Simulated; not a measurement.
# What other settings do to the phonons of Mg2CuO2F (built on the sites of a database entry of Ba2CuClO2), part 2 of 2

Wanted: the effect of changed and faulty phonon settings on Mg2CuO2F (built on the sites of a database entry of Ba2CuClO2).

DFT PBEsol, scalar-relativistic, plane waves, PAW.

So far. Step 2 (Linear response at the zone centre): Before it was imposed, the acoustic sum rule was missed by 2.3e-4 eV/Å² and the charge sum rule by 0.0037 e. Small misses are needed for a sound result but don't prove that mesh and cutoff are converged. The lowest optical mode is real, 69.9 cm⁻¹.

The structure was built from a prototype and need not be the compound's stable phase.

## Step 3: Test: looser force threshold

The change under test: looser force threshold. Small displacements give small forces, which a loose threshold can swamp. Against the base run the input also has finite displacements, to which this key belongs, in place of linear response, in the unit cell, no field response and a cap on SCF iterations.

input.yaml reads:

```yaml
crystal:
  lattice:
    - [1.5956666644, 0.9212585782, 7.9442894354]
    - [-1.5956666644, 0.9212585782, 7.9442894354]
    - [0.0, -1.8425171565, 7.9442894354]
  atoms:
    - { symbol: Mg, position: [0.2689020258, 0.2689020258, 0.2689020258] }
    - { symbol: Mg, position: [0.7310979742, 0.7310979742, 0.7310979742] }
    - { symbol: Cu, position: [0.5, 0.5, 0.5] }
    - { symbol: F, position: [0.0, 0.0, 0.0] }
    - { symbol: O, position: [0.4232170508, 0.4232170508, 0.4232170508] }
    - { symbol: O, position: [0.5767829492, 0.5767829492, 0.5767829492] }
kpoints:
  mp_grid: { grid: [9, 9, 9] }
hamiltonian:
  xc: pbesol
scf:
  occupations: { method: fixed }
  max_iter: 80
output:
  eigenvalues: true
phonons:
  method: fd
  supercell: [1, 1, 1]
  dr2_threshold: 0.0001
  amplitude: 0.002
```

Started as:

```sh
> dft run input.yaml --threads 8 --pin off --max-ram 14336MiB --backend cpu --events-out ev --progress --plain --runs-dir out
```

Numbers of over 12 decimals in the logs are rounded to 6 here.

Log:

```text
Warning: phonons.dr2_threshold = 1e-4 eV is looser than this run's default, which is 1e-7 eV or tighter. The error in the forces grows as the threshold's square root, so leave the key out unless less accurate forces are enough
[...]
Crystal: 6 atoms, lattice volume = 70.070 Å³
Basis set: ecut = 420 eV, 1383 PW (Γ), exchange–correlation on 120×120×120 points (8 copies of the dense FFT grid, shifted against one another)
Bands: 35, of which v1, the nominal top of the filled ones, is band 29 counted from 1 (28 counted from 0)
Symmetry: 12 space group operations
k-points: 85 of 729
[...]
SCF iter   1: F=—  HF=-12340.552691 eV  |F-HF|=—  |Δ(HF+E_count)|=         —  Δρ=1.58e-2  dr2=1.69e-1  ethr=1.77e-3  ⟨swp⟩=5.0  Hψ=10308  notcnv=0  defer=339
[...]
SCF iter   7: F=-12340.504281 eV  HF=-12340.504282 eV  |F-HF|=9.46e-7  |Δ(HF+E_count)|=   2.67e-6  Δρ=5.85e-5  dr2=1.69e-6  ethr=3.91e-8  ⟨swp⟩=11.0  Hψ=17125  notcnv=0
SCF 1 converged in 7 iterations: F = -12340.504281 eV  dr2 = 1.69e-6
[...]
Symmetry: 2 space group operations
k-points: 205 of 729 (time reversal used)
[...]
iter 1 solved again at ethr=6.48e-8 eV; its pass at ethr=3.10e-3 eV (dr2=3.76e-5 eV) is discarded
[...]
SCF iter   3: F=-12340.504276 eV  HF=-12340.504278 eV  |F-HF|=1.85e-6  |Δ(HF+E_count)|=   1.68e-6  Δρ=6.20e-5  dr2=1.64e-6  ethr=9.69e-9  ⟨swp⟩=5.0  Hψ=28392  notcnv=0
SCF 2 converged in 3 iterations: F = -12340.504276 eV  dr2 = 1.64e-6
[...]
SCF iter   3: F=-12340.504257 eV  HF=-12340.504258 eV  |F-HF|=9.72e-7  |Δ(HF+E_count)|=   2.16e-7  Δρ=4.94e-5  dr2=1.02e-6  ethr=4.65e-9  ⟨swp⟩=5.0  Hψ=29096  notcnv=0
SCF 3 converged in 3 iterations: F = -12340.504257 eV  dr2 = 1.02e-6
[...]
SCF iter   4: F=-12340.504262 eV  HF=-12340.504262 eV  |F-HF|=2.64e-7  |Δ(HF+E_count)|=   1.40e-6  Δρ=2.60e-5  dr2=3.32e-7  ethr=8.61e-9  ⟨swp⟩=5.0  Hψ=28506  notcnv=0
SCF 4 converged in 4 iterations: F = -12340.504262 eV  dr2 = 3.32e-7
[...]
SCF iter   2: F=-12340.504261 eV  HF=-12340.504262 eV  |F-HF|=1.28e-6  |Δ(HF+E_count)|=   1.11e-5  Δρ=5.42e-5  dr2=1.76e-6  ethr=1.10e-8  ⟨swp⟩=3.8  Hψ=30882  notcnv=0
SCF 5 converged in 2 iterations: F = -12340.504261 eV  dr2 = 1.76e-6
[...]
SCF iter   2: F=-12340.504251 eV  HF=-12340.504252 eV  |F-HF|=1.19e-6  |Δ(HF+E_count)|=   1.12e-5  Δρ=6.77e-5  dr2=2.69e-6  ethr=7.76e-9  ⟨swp⟩=4.0  Hψ=30825  notcnv=0
SCF 6 converged in 2 iterations: F = -12340.504251 eV  dr2 = 2.69e-6
[...]
SCF iter   2: F=-12340.504252 eV  HF=-12340.504252 eV  |F-HF|=3.78e-7  |Δ(HF+E_count)|=   1.04e-5  Δρ=4.74e-5  dr2=1.36e-6  ethr=1.37e-8  ⟨swp⟩=4.0  Hψ=29749  notcnv=0
SCF 7 converged in 2 iterations: F = -12340.504252 eV  dr2 = 1.36e-6
SCF converged after 7 iterations
Free energy (F): -12340.504281 eV
[...]
Internal energy: -12340.504281 eV  (E = F + TS)
E sigma→0 (E₀):  -12340.504281 eV
Fermi energy:    7.993239 eV
[...]
--- Forces (eV/Å), atoms counted from 1 ---
  atom   1  Mg     0.00000000     0.00000000    -0.00020021
  atom   2  Mg     0.00000000    -0.00000000     0.00020021
  atom   3  Cu     0.00000000     0.00000000    -0.00000000
  atom   4  F     -0.00000000     0.00000000    -0.00000000
  atom   5  O      0.00000000     0.00000000    -0.00036968
  atom   6  O      0.00000000    -0.00000000     0.00036968
  max |Σ_I F_I| component: 8.22e-32 eV/Å
--- Band table (eV; the first three rows and the last of 85) ---
  k-point 0: bands = [... 25 lower, 6.6612, 6.6612, 7.5228, 7.5228, 9.3399, 12.6560, 12.7207, 15.9343, ... 2 higher]
  k-point 1: bands = [... 25 lower, 6.6364, 6.7154, 7.4705, 7.5167, 9.7111, 12.6562, 13.1676, 16.2006, ... 2 higher]
  k-point 2: bands = [... 25 lower, 6.6467, 6.8513, 7.3593, 7.5010, 10.5363, 12.6994, 14.1678, 16.6387, ... 2 higher]
  k-point 84: bands = [... 25 lower, 6.6369, 6.7153, 7.4592, 7.5261, 10.6848, 11.1584, 14.0322, 15.7519, ... 2 higher]
--- Phonons: 6 displaced members + reference (amplitude 0.002 Å, Σ member SCF iterations 16) ---
  symmetry images taken by strict's conditions (phonons.symmetry_images: auto; settled by no image being taken that strict refuses)
  ASR residual: 9.546e-1 → 0.000e0 eV/Å²; symmetrization residual: 2.060e-1 eV/Å²
  largest component of a force at the reference: 3.7e-4 eV/Å
  ASR residual per site (eV/Å²): 2.64e-1 2.64e-1 5.35e-2 9.55e-1 7.51e-1 7.51e-1
[...]
density of states and harmonic sums: on the 22×22×22 q-mesh, interpolated from the force constants of a 1×1×1 supercell (no non-analytic term)
  largest difference from the sums on the solved wave vectors: F 2.33e-1 eV, S 4.86e-4 and C_V 2.52e-4 eV/K
  zero-point energy: 0.352735 eV/cell   skipped modes (ω ≤ 0): 97, of them read as no rigid motion or as one in doubt: 94 (6.903e-2 modes/cell left out, lowest -87.46 cm⁻¹)   left out of the sums: 3.85e-3 of the cell's modes: C_V's classical limit lies that fraction below 3 k_B per atom; for a crystal, a wire or a layer, F and S can be off by more, and a phonons.interpolated_qmesh denser along its periods is the remedy for the sampling
```

It took 18 s on 8 threads of Arm Neoverse V2, shared host; peak memory 0.86 GiB; 2.3 min of CPU time.

The run finished. A setting was moved off its sound value on purpose, so it serves as a test and not as the result.

The fault put into the input: a force threshold too loose for the displacement.

## Step 4: Summary of results

| Quantity | Value |
| --- | --- |
| highest optical mode at the zone centre (no LO-TO term), base | 659 cm⁻¹ |
| lowest optical zone-centre mode, base | 69.9 cm⁻¹ |

In words: With finite displacements and looser force threshold in place of linear response, the modes at Γ move by up to 9.4 cm⁻¹, and the result is not to be trusted. The starting cell was built on a prototype and not taken from a measurement, so the phase need not exist. These are harmonic frequencies at zero temperature: anharmonic shifts, linewidths and thermal expansion are left out.

[Logs are printed without paths, hosts, clocks, repeated set-up lines and the standing remarks that a program may print on its own settings, such as how far it seeks lower states.]

[Hosts, paths, dates, database ids (printed as entryN), source tags and the programs' standing remarks are cut or masked in the printed files.]
